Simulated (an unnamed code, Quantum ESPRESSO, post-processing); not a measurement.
Entries from a set of simulations; values are calculated unless marked as measured.

### Ballistic transmission: O₂ in line between two W chains

The cell holds 16 atoms: 14 W and 2 O. Cell: a = 7.500 Å, b = 7.500 Å, c = 33.826 Å, α = 90.0°, β = 90.0°, γ = 90.0°. Regions: left lead, 7 atoms (7 W); channel, 2 atoms (2 O); right lead, 7 atoms (7 W). Vacuum lies along a and b. The structure is stacked along c, and the current runs across the ab planes.

```
method                                                     : plane-wave DFT, PBE, JTH PAW pseudopotentials (and 3 further levels or steps)
program                                                    : Quantum ESPRESSO 7.5, the unnamed code and post-processing
settings of one run                                        : cutoff 45 Ry, smearing, Marzari-Vanderbilt smearing, smearing width 0.01 Ry, SCF threshold 1.00e-7 Ry, jth-pbe-2.0 potentials, 1×1×3 k-mesh, mpi ranks 4, pools 1, omp threads 1
notes                                                      : The geometry is as built, not relaxed, and the leads are short. The chain ran without spin polarisation; chains of d metals can be magnetic. Spin-orbit coupling is left out; depending on the atoms that carry the levels of interest, it can split and shift them by tenths of an eV to an eV or more.
conductance from T at the Fermi level, a cell (G₀ = 2e²/h) : 1.16 G₀
lead channels per spin                                     : 6.00
the same conductance by unnamed                            : 1.15 G₀
```

The junction conducts 1.16 G₀ a cell at the Fermi level (PBE, JTH PAW). At the Fermi level the junction passes 19 % of what the leads offer.

Measured cost of this study's runs, whether or not they are used above (PBE, W7O, 16 atoms), on shared hosts:

| program | run | k-mesh | cutoff | hardware | wall time |
| --- | --- | --- | --- | --- | --- |
| unnamed code | SCF and transmission | 1×1×4 | 420 eV | 4 threads of Arm Neoverse V2 | 62 s |

Each time is that of one step. Some steps read the files of earlier runs, which need not all be listed here.

[Logs are printed without paths, hosts, clocks, repeated set-up lines and the standing remarks that a program may print on its own settings, such as how far it seeks lower states.]

[Hosts, paths, dates, database ids (printed as entryN), source tags and the programs' standing remarks are cut or masked in the printed files.]

[Maps of the electrostatic potential energy from the unnamed code leave out the sawtooth potential of an applied field or a dipole correction, so their vacuum need not be flat; planar profiles and work functions include it.]
